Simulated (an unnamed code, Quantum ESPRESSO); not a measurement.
# Mode couplings of TiRe in the B2 ordering in a second program, part 2 of 5

Each step names its level of theory.

So far. Step 2 (Relaxation): The largest force is now zero by symmetry and the largest stress component 9.8e-4 GPa. Step 3 (Second program, ground state): With these potentials, mesh and smearing the cell is at -0.65 GPa. The relaxed cell has a = 3.083 Å (conventional setting).

The structure was built from a prototype and need not be the compound's stable phase.

## Step 4: Second program, linear response: Methfessel–Paxton smearing of 0.2 eV

Level of this step: DFT PBEsol, scalar-relativistic, plane waves, GBRV ultrasoft pseudopotentials (Quantum ESPRESSO).

ph.x gives each mode's frequency and linewidth; λ of a mode follows from Gaussian double-delta sums over the k mesh, here at four widths.

File ph.in:

```
phonons and couplings
&inputph
   prefix = 'x'
   outdir = './tmp'
   tr2_ph = 1.0d-15
   fildyn = 'x.dyn'
   fildvscf = 'dvscf'
   ldisp = .true.
   nq1 = 2
   nq2 = 2
   nq3 = 2
   electron_phonon = 'simple'
   el_ph_ngauss = 0
   el_ph_sigma = 0.00734986
   el_ph_nsigma = 4
   alpha_mix(1) = 0.5
   amass(1) = 186.207
   amass(2) = 47.867
/
```

On the command line:

```bash
$ OMP_NUM_THREADS=1 mpirun -n 4 ph.x -nk 4 -in ph.in > ph.x.log
```

The program printed:

```text
[banner, memory and clock lines left out]
Program PHONON v.7.5

     ./tmp/x.save/

     IMPORTANT: XC functional enforced from input :
     Exchange-correlation= PBESOL
                           (   1   4  10   8   0   0   0)
     Any further DFT definition will be discarded
     Please, verify this is what you really want

     G-vector sticks info

     Check: negative core charge=   -0.000007

     negative rho (up, down):  1.419E-01 0.000E+00
     Reading collected, re-writing distributed wavefunctions in ./tmp/

     Dynamical matrices for ( 2, 2, 2)  uniform grid of q-points
     (   4 q-points):
       N         xq(1)         xq(2)         xq(3)
       1   0.000000000   0.000000000   0.000000000
       2   0.000000000   0.000000000  -0.500000000
       3   0.000000000  -0.500000000  -0.500000000
       4  -0.500000000  -0.500000000  -0.500000000

     Number and degeneracy of irreps per q-point
       N         xq(1)         xq(2)         xq(3)   N irreps
       1   0.000000000   0.000000000   0.000000000       2
        3   3
       2   0.000000000   0.000000000  -0.500000000       4
        1   2   1   2
       3   0.000000000  -0.500000000  -0.500000000       4
        1   1   2   2
       4  -0.500000000  -0.500000000  -0.500000000       2
        3   3

     Saving dvscf to file. Distribute only q points, not irreducible representations.

     Calculation of q =    0.0000000   0.0000000   0.0000000

     phonons and couplings

     bravais-lattice index     =            1
     lattice parameter (alat)  =       5.8269  a.u.
     unit-cell volume          =     197.8429 (a.u.)^3
     number of atoms/cell      =            2
     number of atomic types    =            2
     kinetic-energy cut-off    =      45.0000  Ry
     charge density cut-off    =     360.0000  Ry
     convergence threshold     =      1.0E-15
     beta                      =       0.5000
     number of iterations used =            4
     Exchange-correlation= PBESOL
                           (   1   4  10   8   0   0   0)

     celldm(1)=    5.82693  celldm(2)=    0.00000  celldm(3)=    0.00000
     celldm(4)=    0.00000  celldm(5)=    0.00000  celldm(6)=    0.00000

     crystal axes: (cart. coord. in units of alat)
               a(1) = (  1.0000  0.0000  0.0000 )
               a(2) = (  0.0000  1.0000  0.0000 )
               a(3) = (  0.0000  0.0000  1.0000 )

     reciprocal axes: (cart. coord. in units 2 pi/alat)
               b(1) = (  1.0000  0.0000  0.0000 )
               b(2) = (  0.0000  1.0000  0.0000 )
               b(3) = (  0.0000  0.0000  1.0000 )

     Atoms inside the unit cell:

     Cartesian axes

     site n.  atom      mass           positions (alat units)
        1  Re    186.2070   tau(    1) = (    0.00000    0.00000    0.00000  )
        2  Ti     47.8670   tau(    2) = (    0.50000    0.50000    0.50000  )

     Computing dynamical matrix for
                    q = (   0.0000000   0.0000000   0.0000000 )

     49 Sym.Ops. (with q -> -q+G )

     G cutoff =  309.6157  (  22887 G-vectors)     FFT grid: ( 36, 36, 36)
     G cutoff =  154.8079  (   8121 G-vectors)  smooth grid: ( 25, 25, 25)

     number of k points=    20  Methfessel-Paxton smearing, width (Ry)=  0.0147

     PseudoPot. # 1 for Re read from file:
     ./pseudo/Re.upf
     Pseudo is Ultrasoft + core correction, Zval = 15.0
     Using radial grid of  981 points,  8 beta functions with:
                l(1) =   0
                l(2) =   0
                l(3) =   1
                l(4) =   1
                l(5) =   2
                l(6) =   2
                l(7) =   3
                l(8) =   3
     Q(r) pseudized with  8 coefficients,  rinner =    1.150   1.150   1.150
                                                       1.150   1.150   1.150
                                                       1.150

     PseudoPot. # 2 for Ti read from file:
     ./pseudo/Ti.upf
     Pseudo is Ultrasoft + core correction, Zval = 12.0
     Using radial grid of  851 points,  6 beta functions with:
                l(1) =   0
                l(2) =   0
                l(3) =   1
                l(4) =   1
                l(5) =   2
                l(6) =   2
     Q(r) pseudized with  6 coefficients,  rinner =    1.000   1.000   1.000
                                                       1.000   1.000

     Mode symmetry, O_h (m-3m)  point group:

     Atomic displacements:
     There are    2 irreducible representations

     Representation     1      3 modes -  To be done

     Representation     2      3 modes -  To be done

     Alpha used in Ewald sum =   2.8000

     negative rho (up, down):  1.419E-01 0.000E+00

     Representation #   1 modes #   1   2   3

     Self-consistent Calculation

     Pert. #  1: Fermi energy shift (Ry) =     0.0000E+00     0.0000E+00
     Pert. #  2: Fermi energy shift (Ry) =     0.0000E+00     0.0000E+00
     Pert. #  3: Fermi energy shift (Ry) =     0.0000E+00     0.0000E+00

      thresh= 1.000E-02 alpha_mix =  0.500 |ddv_scf|^2 =  4.813E-06

     Pert. #  1: Fermi energy shift (Ry) =     0.0000E+00     0.0000E+00
     Pert. #  2: Fermi energy shift (Ry) =     0.0000E+00     0.0000E+00
     Pert. #  3: Fermi energy shift (Ry) =     0.0000E+00     0.0000E+00

      thresh= 2.194E-04 alpha_mix =  0.500 |ddv_scf|^2 =  6.422E-08

     Pert. #  1: Fermi energy shift (Ry) =     0.0000E+00     0.0000E+00
     Pert. #  2: Fermi energy shift (Ry) =     0.0000E+00     0.0000E+00
     Pert. #  3: Fermi energy shift (Ry) =     0.0000E+00     0.0000E+00

      thresh= 2.534E-05 alpha_mix =  0.500 |ddv_scf|^2 =  3.984E-09

     Pert. #  1: Fermi energy shift (Ry) =     0.0000E+00     0.0000E+00
     Pert. #  2: Fermi energy shift (Ry) =     0.0000E+00     0.0000E+00
     Pert. #  3: Fermi energy shift (Ry) =     0.0000E+00     0.0000E+00

      thresh= 6.312E-06 alpha_mix =  0.500 |ddv_scf|^2 =  2.356E-10

     Pert. #  1: Fermi energy shift (Ry) =     0.0000E+00     0.0000E+00
     Pert. #  2: Fermi energy shift (Ry) =     0.0000E+00     0.0000E+00
     Pert. #  3: Fermi energy shift (Ry) =     0.0000E+00     0.0000E+00

      thresh= 1.535E-06 alpha_mix =  0.500 |ddv_scf|^2 =  1.471E-12

     Pert. #  1: Fermi energy shift (Ry) =     0.0000E+00     0.0000E+00
[...]
thresh= 1.213E-07 alpha_mix =  0.500 |ddv_scf|^2 =  1.997E-14

[...]
thresh= 1.413E-08 alpha_mix =  0.500 |ddv_scf|^2 =  1.955E-15

[...]
thresh= 4.421E-09 alpha_mix =  0.500 |ddv_scf|^2 =  2.522E-17

     End of self-consistent calculation

     Convergence has been achieved

     Representation #   2 modes #   4   5   6

[...]
k =-0.3333-0.1667-1.0000 (  1010 PWs)   bands (ev):

[...]
k = 0.1667-0.5000-0.5000 (  1016 PWs)   bands (ev):

[...]
k =-0.3333-1.0000-1.0000 (  1000 PWs)   bands (ev):

[...]
k = 0.3333 0.3333 0.3333 (  1009 PWs)   bands (ev):

[...]
23.2402  23.2402  26.2493  29.9117  30.3384  30.3384  33.8494

          k =-0.1667-0.1667-0.1667 (   997 PWs)   bands (ev):

[...]
22.4965  23.6358  23.6358  30.3788  30.3788  30.4379  37.1348

          k = 0.3333 0.3333-0.5000 (  1008 PWs)   bands (ev):

[...]
23.1683  23.5203  27.5872  27.9736  30.2946  31.9995  32.1101

          k =-0.1667-0.1667-1.0000 (   995 PWs)   bands (ev):

[...]
22.4033  22.7224  24.8140  28.6246  30.0236  32.3333  36.7028

          k = 0.3333-0.5000-0.5000 (  1016 PWs)   bands (ev):

   -59.4726 -36.0081 -21.4372 -21.4372 -21.3738 -12.5506 -12.5506 -12.5032
    16.5711  17.1991  17.1991  17.6630  19.4304  19.4304  22.7828  22.8874
    23.3926  23.5617  28.1732  28.8467  28.8467  31.3395  32.5619

          k =-0.1667-1.0000-1.0000 (  1001 PWs)   bands (ev):

   -59.4937 -36.0641 -21.3129 -21.2574 -21.2574 -12.4094 -12.3432 -12.3432
    12.5063  15.6129  15.7674  19.5549  19.5549  19.9003  22.0124  22.9129
    23.4218  23.4218  24.2568  27.6778  31.2733  31.2733  36.5879

          k =-0.5000-0.5000-0.5000 (   968 PWs)   bands (ev):

   -59.4705 -36.0024 -21.4258 -21.4258 -21.4258 -12.5618 -12.5618 -12.5618
    17.0903  17.0903  17.0903  18.9860  18.9860  18.9860  22.9233  22.9233
    23.5834  23.5834  27.8090  30.3683  30.3683  30.3683  30.7152

          k =-1.0000-1.0000-1.0000 (  1021 PWs)   bands (ev):

   -59.4959 -36.0683 -21.2648 -21.2648 -21.2648 -12.3400 -12.3400 -12.3400
    11.8999  15.3056  15.3056  19.6499  19.6499  19.6499  22.6794  22.6794
    24.6633  24.6633  24.6633  29.3712  29.3712  29.3712  39.2138

     the Fermi energy is    19.7120 ev

     Writing config to output data dir ./tmp/_ph0/x.q_4/x.save/ :
     XML data file

     phonons and couplings

     bravais-lattice index     =            1
     lattice parameter (alat)  =       5.8269  a.u.
     unit-cell volume          =     197.8429 (a.u.)^3
     number of atoms/cell      =            2
     number of atomic types    =            2
     kinetic-energy cut-off    =      45.0000  Ry
     charge density cut-off    =     360.0000  Ry
     convergence threshold     =      1.0E-15
     beta                      =       0.5000
     number of iterations used =            4
     Exchange-correlation= PBESOL
                           (   1   4  10   8   0   0   0)

     celldm(1)=    5.82693  celldm(2)=    0.00000  celldm(3)=    0.00000
     celldm(4)=    0.00000  celldm(5)=    0.00000  celldm(6)=    0.00000

     crystal axes: (cart. coord. in units of alat)
               a(1) = (  1.0000  0.0000  0.0000 )
               a(2) = (  0.0000  1.0000  0.0000 )
               a(3) = (  0.0000  0.0000  1.0000 )

     reciprocal axes: (cart. coord. in units 2 pi/alat)
               b(1) = (  1.0000  0.0000  0.0000 )
               b(2) = (  0.0000  1.0000  0.0000 )
               b(3) = (  0.0000  0.0000  1.0000 )

     Atoms inside the unit cell:

     Cartesian axes

     site n.  atom      mass           positions (alat units)
        1  Re    186.2070   tau(    1) = (    0.00000    0.00000    0.00000  )
        2  Ti     47.8670   tau(    2) = (    0.50000    0.50000    0.50000  )

     Computing dynamical matrix for
                    q = (  -0.5000000  -0.5000000  -0.5000000 )

     49 Sym.Ops. (with q -> -q+G )

     G cutoff =  309.6157  (  22887 G-vectors)     FFT grid: ( 36, 36, 36)
     G cutoff =  154.8079  (   8121 G-vectors)  smooth grid: ( 25, 25, 25)

     number of k points=    40  Methfessel-Paxton smearing, width (Ry)=  0.0147

     PseudoPot. # 1 for Re read from file:
     ./pseudo/Re.upf
     Pseudo is Ultrasoft + core correction, Zval = 15.0
     Using radial grid of  981 points,  8 beta functions with:
[...]
l(7) =   3
                l(8) =   3
     Q(r) pseudized with  8 coefficients,  rinner =    1.150   1.150   1.150
                                                       1.150   1.150   1.150
                                                       1.150

     PseudoPot. # 2 for Ti read from file:
     ./pseudo/Ti.upf
     Pseudo is Ultrasoft + core correction, Zval = 12.0
     Using radial grid of  851 points,  6 beta functions with:
                l(1) =   0
                l(2) =   0
                l(3) =   1
                l(4) =   1
                l(5) =   2
                l(6) =   2
     Q(r) pseudized with  6 coefficients,  rinner =    1.000   1.000   1.000
                                                       1.000   1.000

     Mode symmetry, O_h (m-3m)  point group:

     Atomic displacements:
     There are    2 irreducible representations

     Representation     1      3 modes -  To be done

     Representation     2      3 modes -  To be done

     Alpha used in Ewald sum =   2.8000

     negative rho (up, down):  1.419E-01 0.000E+00

     Representation #   1 modes #   1   2   3

     Self-consistent Calculation

[...]
thresh= 5.190E-09 alpha_mix =  0.500 |ddv_scf|^2 =  2.206E-17

     End of self-consistent calculation

     Convergence has been achieved

     Representation #   2 modes #   4   5   6

     Self-consistent Calculation

      thresh= 1.000E-02 alpha_mix =  0.500 |ddv_scf|^2 =  1.519E-05

      thresh= 3.898E-04 alpha_mix =  0.500 |ddv_scf|^2 =  1.188E-06

      thresh= 1.090E-04 alpha_mix =  0.500 |ddv_scf|^2 =  9.394E-09

      thresh= 9.692E-06 alpha_mix =  0.500 |ddv_scf|^2 =  6.025E-11

      thresh= 7.762E-07 alpha_mix =  0.500 |ddv_scf|^2 =  1.195E-12

      thresh= 1.093E-07 alpha_mix =  0.500 |ddv_scf|^2 =  5.941E-14

      thresh= 2.437E-08 alpha_mix =  0.500 |ddv_scf|^2 =  9.100E-16

     End of self-consistent calculation

     Convergence has been achieved

     Number of q in the star =    1
     List of q in the star:
          1  -0.500000000  -0.500000000  -0.500000000

     Diagonalizing the dynamical matrix

     q = (   -0.500000000  -0.500000000  -0.500000000 )

 **************************************************************************
     freq (    1) =       4.938913 [THz] =     164.744396 [cm-1]
     freq (    2) =       4.938913 [THz] =     164.744396 [cm-1]
     freq (    3) =       4.938913 [THz] =     164.744396 [cm-1]
     freq (    4) =       9.331888 [THz] =     311.278273 [cm-1]
     freq (    5) =       9.331888 [THz] =     311.278273 [cm-1]
     freq (    6) =       9.331888 [THz] =     311.278273 [cm-1]
 **************************************************************************

     Mode symmetry, O_h (m-3m)  point group:

     freq (   1-   3) =        164.7  [cm-1]   --> T_1u G_15  G_4-
     freq (   4-   6) =        311.3  [cm-1]   --> T_2g G_25' G_5+

     Gaussian Broadening:   0.007 Ry, ngauss=   0
     DOS =  4.023166 states/spin/Ry/Unit Cell at Ef= 19.732329 eV
     double delta at Ef =  0.359511
[...]
Gaussian Broadening:   0.015 Ry, ngauss=   0
     DOS =  7.552511 states/spin/Ry/Unit Cell at Ef= 19.709198 eV
     double delta at Ef =113.274291
[...]
Gaussian Broadening:   0.022 Ry, ngauss=   0
     DOS =  9.602575 states/spin/Ry/Unit Cell at Ef= 19.716810 eV
     double delta at Ef =234.108773
[...]
lambda(    5)=  0.0179   gamma=   14.28 GHz
     lambda(    6)=  0.0179   gamma=   14.28 GHz

     Gaussian Broadening:   0.029 Ry, ngauss=   0
     DOS = 10.024490 states/spin/Ry/Unit Cell at Ef= 19.733929 eV
     double delta at Ef =253.208185
     lambda(    1)=  0.1530   gamma=   35.72 GHz
     lambda(    2)=  0.1530   gamma=   35.72 GHz
     lambda(    3)=  0.1530   gamma=   35.72 GHz
     lambda(    4)=  0.0189   gamma=   15.72 GHz
     lambda(    5)=  0.0189   gamma=   15.72 GHz
     lambda(    6)=  0.0189   gamma=   15.72 GHz
```

Numbers from this step:

- highest frequency, solved or plainly interpolated: 343.0 cm⁻¹
- omega log against width: 17.37, 20.41, 21.74, 21.99 meV, at widths 0.1 to 0.4 eV

As ph.x prints them, no sum rule imposed; at the zone centre the sum is no linewidth. Double-delta sums:

| q1 | q2 | q3 | star | mode | omega (meV) | lambda_q, sigma 0.1 eV | lambda_q, sigma 0.2 eV | lambda_q, sigma 0.3 eV | lambda_q, sigma 0.4 eV | half width at sigma 0.2 (meV) |
| --- | --- | --- | --- | --- | --- | --- | --- | --- | --- | --- |
| 0 | 0 | 0 | 1 | 1 | -1.583 | 0 | 0 | 0 | 0 | 4.14e-5 |
| 0 | 0 | 0 | 1 | 2 | -1.583 | 0 | 0 | 0 | 0 | 4.14e-5 |
| 0 | 0 | 0 | 1 | 3 | -1.583 | 0 | 0 | 0 | 0 | 4.14e-5 |
| 0 | 0 | 0 | 1 | 4 | 35.6 | 0 | 0.032 | 0.0554 | 0.0527 | 0.07076 |
| 0 | 0 | 0 | 1 | 5 | 35.6 | 0 | 0.032 | 0.0554 | 0.0527 | 0.07076 |
| 0 | 0 | 0 | 1 | 6 | 35.6 | 0 | 0.032 | 0.0554 | 0.0527 | 0.07076 |
| 0 | 0 | 0.5 | 3 | 1 | 15.65 | 0.0026 | 0.1071 | 0.1308 | 0.1334 | 0.04574 |
| 0 | 0 | 0.5 | 3 | 2 | 15.65 | 0.0026 | 0.1071 | 0.1308 | 0.1334 | 0.04574 |
| 0 | 0 | 0.5 | 3 | 3 | 20.78 | 0 | 0.0172 | 0.0292 | 0.0326 | 0.01299 |
| 0 | 0 | 0.5 | 3 | 4 | 23.29 | 1.00e-4 | 0.05 | 0.0958 | 0.1113 | 0.04731 |
| 0 | 0 | 0.5 | 3 | 5 | 23.29 | 1.00e-4 | 0.05 | 0.0958 | 0.1113 | 0.04731 |
| 0 | 0 | 0.5 | 3 | 6 | 42.53 | 2.00e-4 | 0.0282 | 0.0558 | 0.0597 | 0.08883 |
| 0 | 0.5 | 0.5 | 3 | 1 | 17.3 | 1.00e-4 | 0.0202 | 0.0629 | 0.0866 | 0.01055 |
| 0 | 0.5 | 0.5 | 3 | 2 | 17.3 | 1.00e-4 | 0.0202 | 0.0629 | 0.0866 | 0.01055 |
| 0 | 0.5 | 0.5 | 3 | 3 | 20.22 | 0 | 0.0037 | 0.0121 | 0.0166 | 0.002688 |
| 0 | 0.5 | 0.5 | 3 | 4 | 32.16 | 0 | 0.0132 | 0.0307 | 0.0388 | 0.0239 |
| 0 | 0.5 | 0.5 | 3 | 5 | 38.91 | 1.00e-4 | 0.0131 | 0.0454 | 0.0609 | 0.0347 |
| 0 | 0.5 | 0.5 | 3 | 6 | 38.91 | 1.00e-4 | 0.0131 | 0.0454 | 0.0609 | 0.0347 |
| 0.5 | 0.5 | 0.5 | 1 | 1 | 20.43 | 9.00e-4 | 0.0778 | 0.1401 | 0.153 | 0.05662 |
| 0.5 | 0.5 | 0.5 | 1 | 2 | 20.43 | 9.00e-4 | 0.0778 | 0.1401 | 0.153 | 0.05662 |
| 0.5 | 0.5 | 0.5 | 1 | 3 | 20.43 | 9.00e-4 | 0.0778 | 0.1401 | 0.153 | 0.05662 |
| 0.5 | 0.5 | 0.5 | 1 | 4 | 38.59 | 0 | 0.0102 | 0.0179 | 0.0189 | 0.02643 |
| 0.5 | 0.5 | 0.5 | 1 | 5 | 38.59 | 0 | 0.0102 | 0.0179 | 0.0189 | 0.02643 |
| 0.5 | 0.5 | 0.5 | 1 | 6 | 38.59 | 0 | 0.0102 | 0.0179 | 0.0189 | 0.02643 |

Mean over the q mesh without its centre; few wavevectors enter, so none of the widths can be taken as converged. The coupling constant λ, lambda by Gaussian width:

| Gaussian width (eV) | coupling constant λ, lambda |
| --- | --- |
| 0.100 | 0.00296 |
| 0.200 | 0.228 |
| 0.300 | 0.409 |
| 0.400 | 0.473 |

λ runs from 0.00296 at 0.1 eV to 0.473 at 0.4 eV.

(Part 2 of 5 ends here.)

[Logs are printed without paths, hosts, clocks, repeated set-up lines and the standing remarks that a program may print on its own settings, such as how far it seeks lower states.]

[Hosts, paths, dates, database ids (printed as entryN), source tags and the programs' standing remarks are cut or masked in the printed files.]
